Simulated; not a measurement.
# Thickness series of a Pt/BeO/Rh junction

Wanted: T(E), the conductance and its decay constant for Pt/BeO/Rh. The lower electrode is Pt fcc(111), the upper one Rh fcc(111); the barrier is BeO wurtzite(0001) (whole bilayers). In the first transport cell, after relaxation, the nearest pair of electrode and barrier is Pt–O at 2.21 Å, along the normal, at the lower face and Rh–Be at 2.49 Å, along the normal, at the upper one. All share a net of side 2.807 Å, which strains the lower electrode by +0.0 %, the upper one by +3.6 % and the barrier by +3.6 %, against typed lattice constants near PBE's. The first steps treat the bulk electrodes alone.

Calculated with an electronic-structure code; PBE DFT, plane waves, PAW files, in the first sound run; inputs show where later runs differ.

**1. Set-up**

Symmetry: Fm-3m, No. 225, cubic system. Conventional cell: a = 3.970 Å, b = 3.970 Å, c = 3.970 Å, α = 90.00°, β = 90.00°, γ = 90.00°. Nearest to Pt lie 12 Pt at 2.81 Å.

**2. Layer spacing of the electrode, electrode Pt fcc(111)**

The electrode is held to the junction's net and relaxed along the normal; its spacing is used for the ideal lead layers.

input.yaml

```yaml
crystal:
  lattice:
    - [2.807, 0.0, 0.0]
    - [-1.4035, 2.4309333084, 0.0]
    - [0.0, 0.0, 6.8766085047]
  atoms:
    - { symbol: Pt, position: [0.0, 0.0, 0.0] }
    - { symbol: Pt, position: [0.3333333333, 0.6666666667, 0.3333333333] }
    - { symbol: Pt, position: [0.6666666667, 0.3333333333, 0.6666666667] }
kpoints:
  mp_grid: { grid: [18, 18, 5] }
scf:
  occupations: { method: fermi_dirac, width: 0.1 }
  max_iter: 150
hamiltonian:
  xc: pbe
relax:
  f_tol: 0.01
  max_steps: 40
  cell: { fix: [a, b, angles] }
```

The run is started by

```sh
> dft run input.yaml --threads 4 --pin off --max-ram 10240MiB --backend cpu --events-out ev --progress --plain --runs-dir out
```

Numbers of over 12 decimals in the logs are rounded to 6 here.

The log of the run:

```text
Engine: dft, aarch64-unknown-linux-gnu
Pseudopotentials: kind: paw
Pseudopotential: Pt, paw, valence charge 18, recommended cutoff 420 eV (normal), Pt.paw
Functional definition: PBE
  parameter kappa = 0.804
  parameter beta = 0.066725
  exchange = pbe_x(kappa = kappa, mu = beta*pi^2/3)
  correlation = pbe_c(beta = beta)
Crystal: 3 atoms, lattice volume = 46.923 Å³
Basis set: ecut = 420 eV, 947 PW (Γ), exchange–correlation on 40×40×96 points (8 copies of the dense FFT grid, shifted against one another)
Bands: 33, of which v1, the nominal top of the filled ones, is band 27 counted from 1 (26 counted from 0)
Symmetry: 36 space group operations
Space group: R-3m (ITA 166), of the structure as read, at distance tolerance 3.6e-5 Å
k-points: 165 of 1620
Non-local potential: Pt, projectors of the file, l = 0: 3, l = 1: 2, l = 2: 2, l = 3: 1
PAW form: soft (Blöchl's): semilocal exchange-correlation on the pseudo side does not see the compensation charge
PAW one-centre angular grid: Pt, 590 points (default); XC on 64 Gauss nodes
Initial density: superposition of atomic densities (neutral atoms: chi_scale 0, normalization atom), corrected by the library's trained network
Initial wavefunctions: pseudopotential atomic-orbital guess
Functional: x = pbe(κ = 0.804, μ = 0.219515), c = pbe(β = 0.066725)
SCF iter   1: F=—  HF=-37569.130195 eV  |F-HF|=—  |Δ(HF+E_count)|=         —  Δρ=2.91e-3  dr2=6.48e-4  ethr=1.77e-3  ⟨swp⟩=5.2  Hψ=18990  notcnv=0
preconditioner: auto → Kerker (q_TF=auto, 2.793 Å⁻¹)  [metal: Δε(μ)=0.003 eV  Ē_g=9.155 eV  σ=0.100 eV  W_gap=0.01  n_scr=24 (ndim 8)  ℏωp=29.7 eV  f_vac=0.000  D(μ)=5.55/eV (n_scr^D=82)]
SCF iter   2: F=—  HF=-37569.133761 eV  |F-HF|=—  |Δ(HF+E_count)|=   3.57e-3  Δρ=1.64e-3  dr2=2.18e-4  ethr=1.20e-6  ⟨swp⟩=2.8  Hψ=11750  notcnv=0
SCF iter   3: F=—  HF=-37569.134287 eV  |F-HF|=—  |Δ(HF+E_count)|=   5.26e-4  Δρ=1.14e-4  dr2=1.77e-6  ethr=4.04e-7  ⟨swp⟩=2.0  Hψ=7917  notcnv=0
SCF iter   4: F=—  HF=-37569.134265 eV  |F-HF|=—  |Δ(HF+E_count)|=   2.16e-5  Δρ=5.17e-5  dr2=5.01e-7  ethr=3.28e-9  ⟨swp⟩=1.1  Hψ=5563  notcnv=0
iter 5 did not close the SCF: its close was put off for the readings that it lacked (scf_convergence_deferred on its scf_iter line)
SCF iter   5: F=-37569.134266 eV  HF=-37569.134266 eV  |F-HF|=2.17e-9  |Δ(HF+E_count)|=   3.57e-7  Δρ=6.75e-6  dr2=2.11e-8  ethr=9.28e-10  ⟨swp⟩=2.0  Hψ=6981  notcnv=0
SCF iter   6: F=-37569.134266 eV  HF=-37569.134266 eV  |F-HF|=4.37e-10  |Δ(HF+E_count)|=   1.04e-9  Δρ=3.28e-6  dr2=3.58e-9  ethr=3.91e-11  ⟨swp⟩=2.0  Hψ=17214  notcnv=0
SCF 1 converged in 6 iterations: F = -37569.134266 eV  dr2 = 3.58e-9
  greatest PAW one-centre occupation: 1.000 electrons in one spin orbital (limit 2), on the Pt atom at site 2 (counted from 0), in its partial waves of l = 0
relax step   1: F+E_penalty+E_count = -37569.13426560 eV  Δ(F+E_penalty+E_count) = +0.000e0 eV  max|allowed force component| = 8.372e-29 eV/Å  Δτ_max = 0.0000 Å  P = +0.408 GPa  Ω = 46.923 Å³  fix = [a, b, alpha, beta, gamma]  reactions: a +0.453, b +0.453 GPa  (6 SCF iters, dr2 threshold 1.00e-7 eV, accepted)
Crystal: 3 atoms, lattice volume = 47.005 Å³
Initial density: handed on by an earlier stage of this run
Initial wavefunctions: those handed on with the density
iter 1 solved again at ethr=1.10e-7 eV; its pass at ethr=3.10e-3 eV (dr2=5.94e-5 eV) is discarded
SCF iter   1: F=—  HF=-37569.134261 eV  |F-HF|=—  |Δ(HF+E_count)|=         —  Δρ=4.23e-4  dr2=2.71e-5  ethr=1.10e-7  ⟨swp⟩=2.4  Hψ=23104  notcnv=0
preconditioner: auto → Kerker (q_TF=auto, 2.792 Å⁻¹)  [metal: Δε(μ)=0.009 eV  Ē_g=9.139 eV  σ=0.100 eV  W_gap=0.02  n_scr=24 (ndim 8)  ℏωp=29.7 eV  f_vac=0.000  D(μ)=5.56/eV (n_scr^D=82)]
SCF iter   2: F=—  HF=-37569.134240 eV  |F-HF|=—  |Δ(HF+E_count)|=   2.11e-5  Δρ=1.99e-4  dr2=5.96e-6  ethr=5.02e-8  ⟨swp⟩=1.0  Hψ=5446  notcnv=0
iter 3 did not close the SCF: its close was put off for the readings that it lacked (scf_convergence_deferred on its scf_iter line)
SCF iter   3: F=-37569.134239 eV  HF=-37569.134239 eV  |F-HF|=2.05e-8  |Δ(HF+E_count)|=   1.36e-6  Δρ=2.64e-5  dr2=1.64e-7  ethr=1.10e-8  ⟨swp⟩=1.7  Hψ=7175  notcnv=0
iter 4 did not close the SCF: its close was put off for the readings that it lacked (scf_convergence_deferred on its scf_iter line)
SCF iter   4: F=-37569.134239 eV  HF=-37569.134239 eV  |F-HF|=9.24e-10  |Δ(HF+E_count)|=   2.10e-9  Δρ=4.58e-6  dr2=4.42e-9  ethr=3.03e-10  ⟨swp⟩=2.2  Hψ=8340  notcnv=0
iter 5 did not close the SCF: its close was put off for the readings that it lacked (scf_convergence_deferred on its scf_iter line)
SCF iter   5: F=-37569.134239 eV  HF=-37569.134239 eV  |F-HF|=1.09e-10  |Δ(HF+E_count)|=  8.15e-10  Δρ=1.36e-6  dr2=4.87e-10  ethr=8.19e-12  ⟨swp⟩=2.0  Hψ=7969  notcnv=0
SCF iter   6: F=-37569.134239 eV  HF=-37569.134239 eV  |F-HF|=0.00e0  |Δ(HF+E_count)|=  1.46e-10  Δρ=2.92e-7  dr2=3.00e-11  ethr=1.00e-12  ⟨swp⟩=1.0  Hψ=13809  notcnv=0
SCF 2 converged in 6 iterations: F = -37569.134239 eV  dr2 = 3.00e-11
relax step   2: F+E_penalty+E_count = -37569.13423888 eV  Δ(F+E_penalty+E_count) = +2.672e-5 eV  max|allowed force component| = 2.842e-28 eV/Å  Δτ_max = 0.0000 Å  P = -0.021 GPa  Ω = 47.005 Å³  energy of the carried Pulay correction = -3.653e-5 eV  fix = [a, b, alpha, beta, gamma]  reactions: a +0.107, b +0.107 GPa  (6 SCF iters, dr2 threshold 2.52e-7 eV, accepted)
Crystal: 3 atoms, lattice volume = 46.967 Å³
iter 1 solved again at ethr=2.44e-8 eV; its pass at ethr=3.10e-3 eV (dr2=1.32e-5 eV) is discarded
SCF iter   1: F=—  HF=-37569.134306 eV  |F-HF|=—  |Δ(HF+E_count)|=         —  Δρ=1.97e-4  dr2=5.87e-6  ethr=2.44e-8  ⟨swp⟩=2.4  Hψ=23080  notcnv=0
preconditioner: auto → Kerker (q_TF=auto, 2.792 Å⁻¹)  [metal: Δε(μ)=0.006 eV  Ē_g=9.147 eV  σ=0.100 eV  W_gap=0.01  n_scr=24 (ndim 8)  ℏωp=29.7 eV  f_vac=0.000  D(μ)=5.56/eV (n_scr^D=82)]
SCF iter   2: F=—  HF=-37569.134289 eV  |F-HF|=—  |Δ(HF+E_count)|=   1.63e-5  Δρ=9.23e-5  dr2=1.28e-6  ethr=1.09e-8  ⟨swp⟩=1.0  Hψ=5446  notcnv=0
iter 3 did not close the SCF: its close was put off for the readings that it lacked (scf_convergence_deferred on its scf_iter line)
SCF iter   3: F=-37569.134289 eV  HF=-37569.134289 eV  |F-HF|=4.80e-9  |Δ(HF+E_count)|=   2.93e-7  Δρ=1.25e-5  dr2=3.67e-8  ethr=2.38e-9  ⟨swp⟩=1.7  Hψ=7080  notcnv=0
iter 4 did not close the SCF: its close was put off for the readings that it lacked (scf_convergence_deferred on its scf_iter line)
SCF iter   4: F=-37569.134289 eV  HF=-37569.134289 eV  |F-HF|=2.11e-10  |Δ(HF+E_count)|=  1.24e-10  Δρ=2.15e-6  dr2=1.02e-9  ethr=6.80e-11  ⟨swp⟩=2.2  Hψ=8284  notcnv=0
iter 5 did not close the SCF: its close was put off for the readings that it lacked (scf_convergence_deferred on its scf_iter line)
SCF iter   5: F=-37569.134289 eV  HF=-37569.134289 eV  |F-HF|=2.18e-11  |Δ(HF+E_count)|=  1.89e-10  Δρ=6.41e-7  dr2=1.15e-10  ethr=1.90e-12  ⟨swp⟩=2.0  Hψ=8058  notcnv=0
SCF iter   6: F=-37569.134289 eV  HF=-37569.134289 eV  |F-HF|=1.46e-11  |Δ(HF+E_count)|=  2.18e-11  Δρ=1.40e-7  dr2=7.22e-12  ethr=1.00e-12  ⟨swp⟩=1.0  Hψ=11550  notcnv=0
SCF 3 converged in 6 iterations: F = -37569.134289 eV  dr2 = 7.22e-12
relax step   3: F+E_penalty+E_count = -37569.13428917 eV  Δ(F+E_penalty+E_count) = -5.029e-5 eV  max|allowed force component| = 4.292e-28 eV/Å  Δτ_max = 0.0000 Å  P = +0.178 GPa  Ω = 46.967 Å³  energy of the carried Pulay correction = -1.950e-5 eV  fix = [a, b, alpha, beta, gamma]  reactions: a +0.268, b +0.268 GPa  (6 SCF iters, dr2 threshold 1.92e-7 eV, accepted)
Initial wavefunctions: pseudopotential atomic-orbital guess (no wavefunctions were taken with the density)
iter 1 solved again at ethr=7.79e-9 eV; its pass at ethr=3.10e-3 eV (dr2=4.21e-6 eV) is discarded
SCF iter   1: F=—  HF=-37569.134327 eV  |F-HF|=—  |Δ(HF+E_count)|=         —  Δρ=3.56e-6  dr2=1.03e-9  ethr=7.79e-9  ⟨swp⟩=3.6  Hψ=35423  notcnv=0
preconditioner: auto → Kerker (q_TF=auto, 2.792 Å⁻¹)  [metal: Δε(μ)=0.007 eV  Ē_g=9.147 eV  σ=0.100 eV  W_gap=0.02  n_scr=24 (ndim 8)  ℏωp=29.7 eV  f_vac=0.000  D(μ)=5.56/eV (n_scr^D=82)]
SCF iter   2: F=—  HF=-37569.134311 eV  |F-HF|=—  |Δ(HF+E_count)|=   1.58e-5  Δρ=1.76e-6  dr2=2.36e-10  ethr=1.90e-12  ⟨swp⟩=2.7  Hψ=10993  notcnv=0
iter 3 did not close the SCF: its close was put off for the readings that it lacked (scf_convergence_deferred on its scf_iter line)
SCF iter   3: F=-37569.134311 eV  HF=-37569.134311 eV  |F-HF|=2.18e-11  |Δ(HF+E_count)|=  6.55e-11  Δρ=2.45e-7  dr2=6.34e-12  ethr=1.00e-12  ⟨swp⟩=2.0  Hψ=9877  notcnv=0
iter 4 did not close the SCF: its close was put off for the readings that it lacked (scf_convergence_deferred on its scf_iter line)
SCF iter   4: F=-37569.134311 eV  HF=-37569.134311 eV  |F-HF|=2.91e-11  |Δ(HF+E_count)|=    0.00e0  Δρ=6.36e-8  dr2=6.48e-13  ethr=1.00e-12  ⟨swp⟩=1.0  Hψ=5445  notcnv=0
iter 5 did not close the SCF: its close was put off for the readings that it lacked (scf_convergence_deferred on its scf_iter line)
SCF iter   5: F=-37569.134311 eV  HF=-37569.134311 eV  |F-HF|=1.46e-11  |Δ(HF+E_count)|=  1.46e-11  Δρ=1.42e-8  dr2=4.99e-14  ethr=1.00e-12  ⟨swp⟩=1.0  Hψ=5445  notcnv=0
iter 6 did not close the SCF: its close was put off for the readings that it lacked (scf_convergence_deferred on its scf_iter line)
SCF iter   6: F=-37569.134311 eV  HF=-37569.134311 eV  |F-HF|=2.91e-11  |Δ(HF+E_count)|=  2.18e-11  Δρ=3.03e-9  dr2=2.59e-15  ethr=1.00e-12  ⟨swp⟩=1.0  Hψ=5445  notcnv=0
SCF iter   7: F=-37569.134311 eV  HF=-37569.134311 eV  |F-HF|=7.28e-12  |Δ(HF+E_count)|=  7.28e-12  Δρ=6.98e-10  dr2=1.13e-16  ethr=1.00e-12  ⟨swp⟩=2.0  Hψ=14021  notcnv=0
SCF 4 converged in 7 iterations: F = -37569.134311 eV  dr2 = 1.13e-16
relax step   4: F+E_penalty+E_count = -37569.13431112 eV  Δ(F+E_penalty+E_count) = -2.195e-5 eV  max|allowed force component| = 3.626e-29 eV/Å  Δτ_max = 0.0000 Å  P = +0.177 GPa  Ω = 46.967 Å³  fix = [a, b, alpha, beta, gamma]  reactions: a +0.267, b +0.267 GPa  stress off target by 2.18e-3 GPa on what of the cell is left free  SCF on the basis re-selected at this cell (its energy is not comparable with the rows above)  (7 SCF iters)
basis re-selected at this cell: Δ(F+E_penalty+E_count) = -2.195e-5 eV, ΔP = -0.001 GPa vs the last step (what re-selecting the basis moved, of the pressure what is left beyond the Pulay correction that the steps carried, after the strain that the cell walked since its last selection, with what the two solves' SCF thresholds leave and, on support functions, any second-order correction that the steps lacked; it is no m [...]
SCF converged after 7 iterations
Free energy (F): -37569.134311 eV
Harris-Foulkes:  -37569.134311 eV  (|F-HF|=7.28e-12)
Internal energy: -37568.959623 eV  (E = F + TS)
E sigma→0 (E₀):  -37569.046967 eV
Entropy (-TS):   -0.174688 eV (-58.229 meV/atom)
Fermi energy:    22.271218 eV
--- Per-component energies (eV) ---
  E_band       = -436.961933
  E_kinetic    = 1910.992480
  E_local      = -4531.414589  (includes V_loc(G=0)·N_el)
  E_nonlocal   = 599.465682
  E_hartree    = 1678.309202
  E_xc         = -784.765446
  E_vxc        = -907.753654  (∫ρ·V_xc dr)
  E_paw        = -28361.696583  (= ΣΔE_a)
  E_vpaw       = -864.870866  (= ΣTr[D̂ρ^β])
  E_aug_tail   = 0.000610  (compensation charges beyond the density's cutoff)
  E_ewald      = -8079.850980
  E_smearing   = -0.174688  (= −TS)
  E_closure    = 0.000000  (closes the sum)
  Σ components = -37569.134311   (vs F -37569.134311, Δ=0.00e0)
--- Forces (eV/Å), atoms counted from 1 ---
  atom   1  Pt    -0.00000000     0.00000000     0.00000000
  atom   2  Pt    -0.00000000     0.00000000     0.00000000
  atom   3  Pt     0.00000000     0.00000000    -0.00000000
  max |Σ_I F_I| component: 2.07e-29 eV/Å
--- Stress (GPa, compression-positive) ---
        0.267224       0.000000       0.000000
       -0.000000       0.267224      -0.000000
        0.000000      -0.000000      -0.002181
  P = ⅓ Tr σ = 0.1774 GPa (1.774 kbar)
--- Relaxed structure (3 steps of the walk, 3 accepted, 1 SCFs on fresh bases) ---
  F+E_penalty+E_count = -37569.13431112 eV   max|allowed force component| = 3.626e-29 eV/Å   (the final SCF, on the basis selected at the relaxed cell)
  cell:  # Å, volume = 46.9671 Å³
    - [2.807000, 0, 0]
    - [-1.403500, 2.430933, 0]
    - [0, 0, 6.883013]
  atoms:
    - { symbol: Pt, position: [0, 0, 0] }
    - { symbol: Pt, position: [0.333333, 0.666667, 0.333333] }
    - { symbol: Pt, position: [0.666667, 0.333333, 0.666667] }
```

Elapsed: 8 s, on 4 threads of Arm Neoverse V2, shared host; peak memory 0.47 GiB.

Little changed from the start: no atom moved by 0.005 Å and no cell edge by 0.1 %.

This step gave:

- free energy: -37569.1343 eV
- Fermi energy: 22.27 eV
- pressure: 0.1774 GPa

**3. The strained electrode, electrode Rh fcc(111)**

System of this step: Rh. Symmetry: R-3m, No. 166, trigonal system. Conventional cell: a = 2.807 Å, b = 2.807 Å, c = 6.464 Å, α = 90.00°, β = 90.00°, γ = 120.00°. Nearest to Rh lie 12 Rh at 2.70 to 2.81 Å.

The electrode is held to the junction's net and relaxed along the normal; its spacing is used for the ideal lead layers.

input.yaml, the sections that differ from step 2:

```yaml
crystal:
  lattice:
    - [2.807, 0.0, 0.0]
    - [-1.4035, 2.4309333084, 0.0]
    - [0.0, 0.0, 6.4643804125]
  atoms:
    - { symbol: Rh, position: [0.0, 0.0, 0.0] }
    - { symbol: Rh, position: [0.3333333333, 0.6666666667, 0.3333333333] }
    - { symbol: Rh, position: [0.6666666667, 0.3333333333, 0.6666666667] }
# kpoints, scf, hamiltonian, relax: as in step 2
```

The log of the run:

```text
[...]
Crystal: 3 atoms, lattice volume = 44.111 Å³
Basis set: ecut = 420 eV, 861 PW (Γ), exchange–correlation on 40×40×90 points (8 copies of the dense FFT grid, shifted against one another)
Bands: 31, of which v1, the nominal top of the filled ones, is band 26 counted from 1 (25 counted from 0)
Symmetry: 36 space group operations
[...]
k-points: 165 of 1620
[...]
SCF iter   1: F=—  HF=-19208.562003 eV  |F-HF|=—  |Δ(HF+E_count)|=         —  Δρ=4.03e-3  dr2=1.47e-3  ethr=1.77e-3  ⟨swp⟩=5.0  Hψ=17121  notcnv=0
[...]
SCF iter   6: F=-19208.564431 eV  HF=-19208.564431 eV  |F-HF|=1.32e-9  |Δ(HF+E_count)|=   2.36e-9  Δρ=5.80e-6  dr2=4.40e-9  ethr=1.96e-10  ⟨swp⟩=4.0  Hψ=16009  notcnv=0
SCF 1 converged in 6 iterations: F = -19208.564431 eV  dr2 = 4.40e-9
[...]
relax step   1: F+E_penalty+E_count = -19208.56443055 eV  Δ(F+E_penalty+E_count) = +0.000e0 eV  max|allowed force component| = 6.409e-27 eV/Å  Δτ_max = 0.0000 Å  P = -8.825 GPa  Ω = 44.111 Å³  fix = [a, b, alpha, beta, gamma]  reactions: a -14.988, b -14.988 GPa  (6 SCF iters, dr2 threshold 1.00e-7 eV, accepted)
Crystal: 3 atoms, lattice volume = 44.674 Å³
Basis set: ecut = 420 eV, 885 PW (Γ), exchange–correlation on 40×40×90 points (8 copies of the dense FFT grid, shifted against one another)
[...]
SCF iter   6: F=-19208.565863 eV  HF=-19208.565863 eV  |F-HF|=3.57e-10  |Δ(HF+E_count)|=   1.19e-9  Δρ=3.19e-6  dr2=1.81e-9  ethr=4.02e-11  ⟨swp⟩=1.9  Hψ=15550  notcnv=0
SCF 2 converged in 6 iterations: F = -19208.565863 eV  dr2 = 1.81e-9
relax step   2: F+E_penalty+E_count = -19208.56586259 eV  Δ(F+E_penalty+E_count) = -1.432e-3 eV  max|allowed force component| = 5.449e-27 eV/Å  Δτ_max = 0.0000 Å  P = -11.736 GPa  Ω = 44.674 Å³  energy of the carried Pulay correction = -3.613e-4 eV  fix = [a, b, alpha, beta, gamma]  reactions: a -16.413, b -16.413 GPa  (6 SCF iters, dr2 threshold 3.00e-7 eV, accepted)
Crystal: 3 atoms, lattice volume = 44.446 Å³
[...]
SCF iter   6: F=-19208.567766 eV  HF=-19208.567766 eV  |F-HF|=2.00e-10  |Δ(HF+E_count)|=   1.59e-9  Δρ=1.81e-6  dr2=5.39e-10  ethr=1.17e-11  ⟨swp⟩=1.0  Hψ=15032  notcnv=0
SCF 3 converged in 6 iterations: F = -19208.567766 eV  dr2 = 5.39e-10
relax step   3: F+E_penalty+E_count = -19208.56776618 eV  Δ(F+E_penalty+E_count) = -1.904e-3 eV  max|allowed force component| = 1.516e-27 eV/Å  Δτ_max = 0.0000 Å  P = -10.597 GPa  Ω = 44.446 Å³  energy of the carried Pulay correction = -2.155e-4 eV  fix = [a, b, alpha, beta, gamma]  reactions: a -15.861, b -15.861 GPa  (6 SCF iters, dr2 threshold 3.00e-7 eV, accepted)
[...]
relax step   4: F+E_penalty+E_count = -19208.56777214 eV  Δ(F+E_penalty+E_count) = -5.962e-6 eV  max|allowed force component| = 4.840e-28 eV/Å  Δτ_max = 0.0000 Å  P = -10.562 GPa  Ω = 44.439 Å³  energy of the carried Pulay correction = -2.110e-4 eV  fix = [a, b, alpha, beta, gamma]  reactions: a -15.844, b -15.844 GPa  (7 SCF iters, dr2 threshold 1.24e-8 eV, accepted)
[...]
SCF iter   8: F=-19208.567989 eV  HF=-19208.567989 eV  |F-HF|=7.28e-12  |Δ(HF+E_count)|=  3.64e-12  Δρ=2.17e-9  dr2=6.16e-16  ethr=1.00e-12  ⟨swp⟩=2.1  Hψ=14468  notcnv=0
SCF 5 converged in 8 iterations: F = -19208.567989 eV  dr2 = 6.16e-16
relax step   5: F+E_penalty+E_count = -19208.56798903 eV  Δ(F+E_penalty+E_count) = -2.169e-4 eV  max|allowed force component| = 1.205e-28 eV/Å  Δτ_max = 0.0000 Å  P = -10.564 GPa  Ω = 44.439 Å³  fix = [a, b, alpha, beta, gamma]  reactions: a -15.846, b -15.846 GPa  stress off target by 1.31e-3 GPa on what of the cell is left free  SCF on the basis re-selected at this cell (its energy is not comparable with the rows above)  (8 SCF iters)
[...]
SCF converged after 8 iterations
Free energy (F): -19208.567989 eV
[...]
Internal energy: -19208.409575 eV  (E = F + TS)
E sigma→0 (E₀):  -19208.488782 eV
Entropy (-TS):   -0.158414 eV (-52.805 meV/atom)
Fermi energy:    20.316002 eV
[...]
--- Stress (GPa, compression-positive) ---
      -15.845551       0.000000       0.000000
        0.000000     -15.845551       0.000000
        0.000000       0.000000      -0.001309
  P = ⅓ Tr σ = -10.5641 GPa (-105.641 kbar)
--- Relaxed structure (4 steps of the walk, 4 accepted, 1 SCFs on fresh bases) ---
[...]
cell:  # Å, volume = 44.4389 Å³
    - [2.807000, 0, 0]
    - [-1.403500, 2.430933, 0]
    - [0, 0, 6.512499]
  atoms:
    - { symbol: Rh, position: [0, 0, 0] }
    - { symbol: Rh, position: [0.333333, 0.666667, 0.333333] }
    - { symbol: Rh, position: [0.666667, 0.333333, 0.666667] }
```

Elapsed: 9.6 s, on 4 threads; peak memory 0.46 GiB; 37 s of CPU time.

Relaxation path:

| step | energy less that of the first step (eV) | largest force component (eV/Å) | pressure (GPa) | volume (Å³) |
| --- | --- | --- | --- | --- |
| 1 | 0.0000 | 0.0000 | -8.83 | 44.11 |
| 2 | -0.0014 | 0.0000 | -11.74 | 44.67 |
| 3 | -0.0033 | 0.0000 | -10.60 | 44.45 |
| 4 | -0.0033 | 0.0000 | -10.56 | 44.44 |
| 5* | -0.0036 | 0.0000 | -10.56 | 44.44 |

Relaxation steps marked * repeat the geometry before them on a plane-wave basis chosen anew for their cell, so energy and pressure can jump there.

The run keeps the 36 symmetry operations that it works with, so distortions that break them were not tested.

| conventional cell, symmetrised | before | after | change |
| --- | --- | --- | --- |
| a (Å) | 2.807 | 2.807 | -0.0 % |
| b (Å) | 2.807 | 2.807 | -0.0 % |
| c (Å) | 6.464 | 6.512 | +0.7 % |
| volume (Å³/atom) | 14.70 | 14.81 | +0.7 % |

Final coordinates:

```xyz
3
Lattice="2.8070 0.0000 0.0000 -1.4035 2.4309 0.0000 0.0000 0.0000 6.5125" Properties=species:S:1:pos:R:3 pbc="T T T"
Rh    0.0000    0.0000    0.0000
Rh    0.0000    1.6206    2.1708
Rh    1.4035    0.8103    4.3417
```

This step gave:

```yaml
free_energy: -19208.5680 eV
fermi_energy: 20.32 eV
pressure: -10.56 GPa
```

The cell grew by 0.7 % in volume.

(Part 1 of 5 ends here.)

[Logs are printed without paths, hosts, clocks, repeated set-up lines and the standing remarks that a program may print on its own settings, such as how far it seeks lower states.]

[Hosts, paths, dates, database ids (printed as entryN), source tags and the programs' standing remarks are cut or masked in the printed files.]
